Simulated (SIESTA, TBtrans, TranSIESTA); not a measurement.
# Green-function transport: 11 atomic layers of Ge(001), Ge-terminated, between Pt(100) leads (relaxed at zero bias, lead layers held), part 2 of 2

A study of how the conductance of 11 atomic layers of Ge(001), Ge-terminated, between Pt(100) leads (relaxed at zero bias, lead layers held) changes with the level of theory. The current runs along the third cell vector; the first and last atoms are layers of the leads.

SIESTA 5.4.2, TranSIESTA 5.4.2 and TBtrans 5.4.2; PBE, numerical atomic orbitals (DZP), PseudoDojo norm-conserving files converted to PSML; other levels are named step by step (the session's first sound run).

So far, conductance (G₀): step 5 (T(E) at 0 V) 0.152. Also open channels of the lead: step 5 4.12.

### 7. Transmission at zero bias, case periodic cell

This step: PBE, numerical atomic orbitals (DZP), PseudoDojo norm-conserving files converted to PSML; Hamiltonian of the periodic cell between leads' self-energies (TBtrans 5.4.2).

File TBT.fdf:

```
TS.Voltage 0 eV
TBT.HS DEV.TSHS
%block TBT.k
  14 0 0 0.0
  0 14 0 0.0
  0 0 1 0.0
%endblock TBT.k
%block TBT.Contour.line
  from -0.62 eV to 0.62 eV
  delta 0.04 eV
  method mid-rule
%endblock TBT.Contour.line
TBT.T.Bulk true
TBT.DOS.Gf true
TBT.T.Eig 0
TBT.Elecs.Eta 0.0001 eV
%include DEV.fdf
```

Command:

```bash
OMP_NUM_THREADS=1 mpirun -n 4 tbtrans TBT.fdf > periodic.tbt0.out
```

Elapsed: 5.6 min, on 4 MPI ranks of Arm Neoverse V1, shared host; peak memory 0.24 GiB.

One spin. The transmission by energy, zero at the Fermi level:

energy (eV), transmission and a bar from the least value:
```
   -0.600      0.194 #########################
   -0.560      0.193 #########################
   -0.520      0.216 ##############################
   -0.480      0.198 ##########################
   -0.440      0.181 ######################
   -0.400      0.170 ###################
   -0.360      0.170 ###################
   -0.320      0.204 ###########################
   -0.280      0.204 ###########################
   -0.240      0.200 ##########################
   -0.200      0.190 ########################
   -0.160      0.183 ######################
   -0.120      0.191 ########################
   -0.080      0.186 #######################
   -0.040      0.171 ####################
    0.000      0.150 ###############
    0.040      0.130 ##########
    0.080      0.147 ##############
    0.120      0.133 ###########
    0.160      0.143 #############
    0.200      0.141 #############
    0.240      0.122 ########
    0.280      0.106 #####
    0.320      0.099 ###
    0.360      0.088 #
    0.400      0.100 ###
    0.440      0.085 
    0.480      0.096 ###
    0.520      0.108 #####
    0.560      0.113 ######
    0.600      0.135 ###########
```

The conductance is 0.153 G0, within 0.5 % of that of the case PBE, DZP. Per area that is a resistance of 0.0133 Ω µm².

### 8. Self-consistent junction, 0 V, case basis SZP, periodic cell

This step: PBE, numerical atomic orbitals (SZP), PseudoDojo norm-conserving files converted to PSML; periodic run of the junction (SIESTA 5.4.2).

Changed here: basis SZP, periodic cell. A smaller basis is cheaper as a rule and a larger one more complete; the conductance shows what that is worth. The electrode was run again at this level first.

File DEV.fdf:

```
SystemLabel DEV
NumberOfAtoms 37
NumberOfSpecies 2
%block ChemicalSpeciesLabel
  1 78 Pt
  2 32 Ge
%endblock ChemicalSpeciesLabel
LatticeConstant 1.0 Ang
%block LatticeVectors
  3.970000 0.000000 0.000000
  0.000000 3.970000 0.000000
  0.000000 0.000000 42.028557
%endblock LatticeVectors
AtomicCoordinatesFormat Ang
%block AtomicCoordinatesAndAtomicSpecies
  0.000000 0.000000 0.992500 1
  1.985000 1.985000 0.992500 1
  1.985000 0.000000 2.977500 1
  0.000000 1.985000 2.977500 1
  0.000000 0.000000 4.962500 1
  1.985000 1.985000 4.962500 1
  1.985000 0.000000 6.947500 1
  0.000000 1.985000 6.947500 1
  0.000000 0.000000 8.933461 1
  1.985000 1.985000 8.909444 1
  1.985000 0.000000 10.856132 1
  -0.000000 1.985000 11.000948 1
  -0.000000 0.000000 12.536268 2
  1.985000 -0.000000 14.158680 2
  1.985000 1.985000 15.620004 2
  0.000000 1.985000 17.101128 2
  -0.000000 -0.000000 18.556920 2
  1.985000 -0.000000 20.021982 2
  1.985000 1.985000 21.486892 2
  0.000000 1.985000 22.942558 2
  0.000000 0.000000 24.423725 2
  1.985000 0.000000 25.885484 2
  1.985000 1.985000 27.508427 2
  1.985000 -0.000000 29.190471 1
  -0.000000 1.985000 29.044745 1
  0.000000 0.000000 31.141149 1
  1.985000 1.985000 31.114132 1
  1.985000 -0.000000 33.092955 1
  -0.000000 1.985000 33.118883 1
  0.000000 0.000000 35.081057 1
  1.985000 1.985000 35.081057 1
  1.985000 0.000000 37.066057 1
  0.000000 1.985000 37.066057 1
  0.000000 0.000000 39.051057 1
  1.985000 1.985000 39.051057 1
  1.985000 0.000000 41.036057 1
  0.000000 1.985000 41.036057 1
%endblock AtomicCoordinatesAndAtomicSpecies
XC.Functional GGA
XC.Authors PBE
PAO.BasisSize SZP
PAO.EnergyShift 0.01 Ry
PAO.SplitNorm 0.15
Mesh.Cutoff 300 Ry
ElectronicTemperature 300 K
Spin non-polarized
MaxSCFIterations 200
SCF.MustConverge true
SCF.DM.Tolerance 0.0001
SCF.H.Tolerance 0.001 eV
SCF.Mixer.Method Pulay
SCF.Mixer.Weight 0.05
SCF.Mixer.History 10
WriteMullikenPop 1
%block kgrid.MonkhorstPack
  8 0 0 0.0
  0 8 0 0.0
  0 0 2 0.0
%endblock kgrid.MonkhorstPack
%block TS.Elecs
  Left
  Right
%endblock TS.Elecs
%block TS.Elec.Left
  HS ELEC.TSHS
  DM-init bulk
  chemical-potential Left
  semi-inf-direction -A3
  electrode-position 1
  bulk true
  Eta 0.0001 eV
  Out-of-core true
  tbt.Out-of-core false
%endblock TS.Elec.Left
%block TS.Elec.Right
  HS ELEC.TSHS
  DM-init bulk
  chemical-potential Right
  semi-inf-direction +A3
  electrode-position end -1
  bulk true
  Eta 0.0001 eV
  Out-of-core true
  tbt.Out-of-core false
%endblock TS.Elec.Right
%block TS.ChemPots
  Left
  Right
%endblock TS.ChemPots
%block TS.ChemPot.Left
  mu V/2
  contour.eq
    begin
      C-Left
      T-Left
    end
%endblock TS.ChemPot.Left
%block TS.Contour.C-Left
  part circle
  from -120.0 eV + V/2 to -10 kT + V/2
  points 40
  method g-legendre
%endblock TS.Contour.C-Left
%block TS.Contour.T-Left
  part tail
  from prev to inf
  points 10
  method g-fermi
%endblock TS.Contour.T-Left
%block TS.ChemPot.Right
  mu -V/2
  contour.eq
    begin
      C-Right
      T-Right
    end
%endblock TS.ChemPot.Right
%block TS.Contour.C-Right
  part circle
  from -120.0 eV - V/2 to -10 kT - V/2
  points 40
  method g-legendre
%endblock TS.Contour.C-Right
%block TS.Contour.T-Right
  part tail
  from prev to inf
  points 10
  method g-fermi
%endblock TS.Contour.T-Right
TS.Elecs.Neglect.Principal true
TS.Contours.Eq.Pole 2.5 eV
%block TS.Contours.nEq
  neq
%endblock TS.Contours.nEq
%block TS.Contour.nEq.neq
  part line
  from -|V|/2 - 5 kT to |V|/2 + 5 kT
  delta 0.02 eV
  method mid-rule
%endblock TS.Contour.nEq.neq
Diag.ParallelOverK true
SaveElectrostaticPotential true
DM.UseSaveDM true
SolutionMethod diagon
TS.HS.Save true
```

Command:

```bash
OMP_NUM_THREADS=1 mpirun -n 4 siesta DEV.fdf > szp.scf0.out
```

Elapsed: 7.7 min, on 4 MPI ranks; peak memory 1.3 GiB.

Counted from each run's Fermi level, the end layer's on-site energies lie 0.0034 eV from those of the bulk electrode, a small step on average. The largest force on an atom between the electrode layers is 0.44 eV/Å.

### 9. T(E) at 0 V, case basis SZP, periodic cell

This step: PBE, numerical atomic orbitals (SZP), PseudoDojo norm-conserving files converted to PSML; Hamiltonian of the periodic cell between leads' self-energies (TBtrans 5.4.2).

TBT.fdf is that of step 7.

Command:

```bash
OMP_NUM_THREADS=1 mpirun -n 4 tbtrans TBT.fdf > szp.tbt0.out
```

Wall time 1.9 min (4 MPI ranks); peak memory 0.22 GiB.

One spin. The transmission by energy, zero at the Fermi level:

energy (eV), transmission and a bar from the least value:
```
   -0.600      0.185 ##########################
   -0.560      0.192 ###########################
   -0.520      0.200 #############################
   -0.480      0.203 ##############################
   -0.440      0.174 #######################
   -0.400      0.162 ####################
   -0.360      0.163 ####################
   -0.320      0.195 ############################
   -0.280      0.198 #############################
   -0.240      0.192 ###########################
   -0.200      0.178 ########################
   -0.160      0.177 ########################
   -0.120      0.185 ##########################
   -0.080      0.178 ########################
   -0.040      0.164 #####################
    0.000      0.137 ##############
    0.040      0.120 ##########
    0.080      0.134 #############
    0.120      0.127 ############
    0.160      0.137 ##############
    0.200      0.134 #############
    0.240      0.115 #########
    0.280      0.098 #####
    0.320      0.090 ###
    0.360      0.079 
    0.400      0.088 ##
    0.440      0.078 
    0.480      0.085 ##
    0.520      0.102 ######
    0.560      0.107 #######
    0.600      0.121 ##########
```

The conductance is 0.143 G0, 6.4 % under that of the case PBE, DZP. Per area that is a resistance of 0.0143 Ω µm².

### 10. Self-consistent junction, 0 V, case functional LDA, periodic cell

This step: LDA, numerical atomic orbitals (DZP), PseudoDojo norm-conserving files converted to PSML; periodic run of the junction (SIESTA 5.4.2).

Changed here: functional LDA, periodic cell. The functional moves the levels of the channel against the Fermi level. The electrode was run again at this level first.

Edit DEV.fdf of step 8 so:

```diff
@@ -53,5 +53,5 @@
 %endblock AtomicCoordinatesAndAtomicSpecies
-XC.Functional GGA
-XC.Authors PBE
-PAO.BasisSize SZP
+XC.Functional LDA
+XC.Authors PW92
+PAO.BasisSize DZP
 PAO.EnergyShift 0.01 Ry
@@ -86,3 +86,3 @@
   Eta 0.0001 eV
-  Out-of-core true
+  Out-of-core false
   tbt.Out-of-core false
@@ -97,3 +97,3 @@
   Eta 0.0001 eV
-  Out-of-core true
+  Out-of-core false
   tbt.Out-of-core false
```

Command:

```bash
OMP_NUM_THREADS=1 mpirun -n 4 siesta DEV.fdf > lda.scf0.out
```

It took 19 min on 4 MPI ranks; peak memory 1.6 GiB.

Counted from each run's Fermi level, the end layer's on-site energies lie 0.0022 eV from those of the bulk electrode, a small step on average. The largest force on an atom between the electrode layers is 0.39 eV/Å.

### 11. Transmission at zero bias, case functional LDA, periodic cell

This step: LDA, numerical atomic orbitals (DZP), PseudoDojo norm-conserving files converted to PSML; Hamiltonian of the periodic cell between leads' self-energies (TBtrans 5.4.2).

TBT.fdf is that of step 9.

Command:

```bash
OMP_NUM_THREADS=1 mpirun -n 4 tbtrans TBT.fdf > lda.tbt0.out
```

Run time: 5.6 min. Hardware: 4 MPI ranks; peak memory 0.25 GiB.

One spin. The transmission by energy, zero at the Fermi level:

energy (eV), transmission and a bar from the least value:
```
   -0.600      0.204 ##########################
   -0.560      0.193 #######################
   -0.520      0.216 ############################
   -0.480      0.213 ############################
   -0.440      0.209 ###########################
   -0.400      0.185 #####################
   -0.360      0.184 #####################
   -0.320      0.221 ##############################
   -0.280      0.222 ##############################
   -0.240      0.215 ############################
   -0.200      0.209 ###########################
   -0.160      0.190 ######################
   -0.120      0.203 #########################
   -0.080      0.203 #########################
   -0.040      0.186 #####################
    0.000      0.173 ##################
    0.040      0.149 ############
    0.080      0.166 ################
    0.120      0.149 ############
    0.160      0.154 ##############
    0.200      0.154 ##############
    0.240      0.140 ##########
    0.280      0.122 ######
    0.320      0.112 ####
    0.360      0.097 
    0.400      0.110 ###
    0.440      0.105 ##
    0.480      0.125 #######
    0.520      0.124 ######
    0.560      0.147 ############
    0.600      0.165 ################
```

The conductance is 0.172 G0, 13 % over that of the case PBE, DZP. Per area that is a resistance of 0.0118 Ω µm².

### 12. The junction at zero bias

This step: PBE, numerical atomic orbitals (DZP), PseudoDojo norm-conserving files converted to PSML; periodic run of the junction (SIESTA 5.4.2).

 The transverse mesh named in this case acts in the transmission step alone.

Edit DEV.fdf of step 10 so:

```diff
@@ -53,4 +53,4 @@
 %endblock AtomicCoordinatesAndAtomicSpecies
-XC.Functional LDA
-XC.Authors PW92
+XC.Functional GGA
+XC.Authors PBE
 PAO.BasisSize DZP
```

Command:

```bash
OMP_NUM_THREADS=1 mpirun -n 4 siesta DEV.fdf > dense.scf0.out
```

Wall time 18 min (4 MPI ranks); peak memory 1.6 GiB.

Counted from each run's Fermi level, the end layer's on-site energies lie 0.0021 eV from those of the bulk electrode, a small step on average.

### 13. Transmission at zero bias

This step: PBE, numerical atomic orbitals (DZP), PseudoDojo norm-conserving files converted to PSML; Hamiltonian of the periodic cell between leads' self-energies (TBtrans 5.4.2).

Edit TBT.fdf of step 11 so:

```diff
@@ -3,4 +3,4 @@
 %block TBT.k
-  14 0 0 0.0
-  0 14 0 0.0
+  28 0 0 0.0
+  0 28 0 0.0
   0 0 1 0.0
```

Command:

```bash
OMP_NUM_THREADS=1 mpirun -n 4 tbtrans TBT.fdf > dense.tbt0.out
```

It took 20 min on 4 MPI ranks; peak memory 0.25 GiB.

One spin. Transmission against energy, zero at the Fermi level:

```
energy (eV)  transmission
     -0.600         0.195
     -0.560         0.196
     -0.520         0.205
     -0.480         0.204
     -0.440         0.199
     -0.400         0.197
     -0.360         0.186
     -0.320         0.190
     -0.280         0.184
     -0.240         0.186
     -0.200         0.183
     -0.160         0.184
     -0.120         0.176
     -0.080         0.177
     -0.040         0.177
      0.000         0.163
      0.040         0.154
      0.080         0.144
      0.120         0.130
      0.160         0.131
      0.200         0.128
      0.240         0.122
      0.280         0.123
      0.320         0.120
      0.360         0.108
      0.400         0.110
      0.440        0.0801
      0.480        0.0910
      0.520         0.106
      0.560         0.109
      0.600         0.118
```

The conductance is 0.164 G0, 7.3 % over that of the case PBE, DZP. Per area that is a resistance of 0.0124 Ω µm².

### 14. The ladder of levels

This step: transmission of one junction over levels of basis, functional and code, with cost (SIESTA post-processed).

The levels are set side by side. They share one geometry, unless a row names other leads, so they differ by the settings that each row names.

Times from shared hosts. Ladder, by row:

```
                                 level  program  T at E_F, sum over listed spins  conductance (G0)  r.m.s. of T(E) from the first row  core-minutes, all zero-bias steps
                              PBE, DZP  TBtrans                           0.1484            0.1524                                  0                              202.7
                         periodic cell  TBtrans                           0.1499            0.1531                           0.001867                                101
              basis SZP, periodic cell  TBtrans                           0.1369            0.1426                           0.008438                              39.07
         functional LDA, periodic cell  TBtrans                           0.1728            0.1719                            0.01792                              99.93
periodic cell, transverse k mesh 28×28  TBtrans                           0.1635            0.1635                            0.01402                              154.7
```

1e-10 stands for smaller values and for energies where a level's lead has no channel. Transmission against energy, zero at the Fermi level:

```
energy (eV)  PBE, DZP  periodic cell  basis SZP, periodic cell  functional LDA, periodic cell  periodic cell, transverse k mesh …
     -0.600     0.192          0.194                     0.185                          0.204                               0.195
     -0.560     0.193          0.193                     0.192                          0.193                               0.196
     -0.520     0.214          0.216                     0.200                          0.216                               0.205
     -0.440     0.179          0.181                     0.174                          0.209                               0.199
     -0.400     0.168          0.170                     0.162                          0.185                               0.197
     -0.360     0.168          0.170                     0.163                          0.184                               0.186
     -0.320     0.205          0.204                     0.195                          0.221                               0.190
     -0.280     0.204          0.204                     0.198                          0.222                               0.184
     -0.200     0.190          0.190                     0.178                          0.209                               0.183
     -0.160     0.183          0.183                     0.177                          0.190                               0.184
     -0.120     0.191          0.191                     0.185                          0.203                               0.176
     -0.080     0.187          0.186                     0.178                          0.203                               0.177
     -0.040     0.172          0.171                     0.164                          0.186                               0.177
      0.000     0.148          0.150                     0.137                          0.173                               0.163
      0.040     0.129          0.130                     0.120                          0.149                               0.154
      0.080     0.145          0.147                     0.134                          0.166                               0.144
      0.120     0.132          0.133                     0.127                          0.149                               0.130
      0.160     0.142          0.143                     0.137                          0.154                               0.131
      0.200     0.141          0.141                     0.134                          0.154                               0.128
      0.280     0.106          0.106                    0.0982                          0.122                               0.123
      0.320    0.0989         0.0991                    0.0903                          0.112                               0.120
      0.360    0.0819         0.0879                    0.0785                         0.0974                               0.108
      0.400    0.0998         0.0995                    0.0884                          0.110                               0.110
      0.440    0.0857         0.0852                    0.0781                          0.105                              0.0801
      0.520     0.110          0.108                     0.102                          0.124                               0.106
      0.560     0.114          0.113                     0.107                          0.147                               0.109
      0.600     0.136          0.135                     0.121                          0.165                               0.118
```

### 15. Summary of results

```
conductance, PBE, DZP                                                                : 0.152 G₀
conductance, periodic cell                                                           : 0.153 G₀
conductance, basis SZP, periodic cell                                                : 0.143 G₀
conductance, functional LDA, periodic cell                                           : 0.172 G₀
conductance, periodic cell, transverse k mesh 28×28                                  : 0.164 G₀
largest force component left on a free atom in the relaxation shown, at its settings : 0.0716 eV/Å
```

The conductance is 0.152 G0 by PBE, DZP and spans 0.143 (basis SZP, periodic cell) to 0.172 G0 (functional LDA, periodic cell) over the 5 levels of the ladder counted here; side tests aren't counted. So the choice matters moderately. In the case PBE, DZP the junction passes 3.7 % of what the lead's channels allow. Among rungs that give a conductance the cost spans 39 to 203 core-minutes on shared hosts, where costs within about 30 % count as alike and the number of cycles enters too; among the ladder's rungs the cheapest within 10 % of the conductance by PBE, DZP is basis SZP, periodic cell, a match at the Fermi level that need not hold over the whole curve. In the case basis SZP, periodic cell T(E) doesn't run one way near the Fermi level; it lies from 0.12 to 0.18 within 0.08 eV. T(E) is not on one transverse mesh throughout (14×14 and 28×28), so differences between cases hold the meshes' errors too. TranSIESTA warns that the electrodes have fewer than the 20 k-points along the current that it recommends. The first level has open boundaries; rungs on a periodic cell are best compared with each other, since against an open run the change of boundary enters too. The barrier is strained to the lead's lattice, with one termination and registry; semilocal functionals give it too small a gap. Spin-orbit coupling is left out. Of the session's 17 records, 4 are not shown: repeated electrode runs and relaxations, cycles of the same form as earlier ones, some side tests of settings, or summaries that rest on unsound runs.

[Logs are printed without paths, hosts, clocks, repeated set-up lines and the standing remarks that a program may print on its own settings, such as how far it seeks lower states.]

[Hosts, paths, dates, database ids (printed as entryN), source tags and the programs' standing remarks are cut or masked in the printed files.]
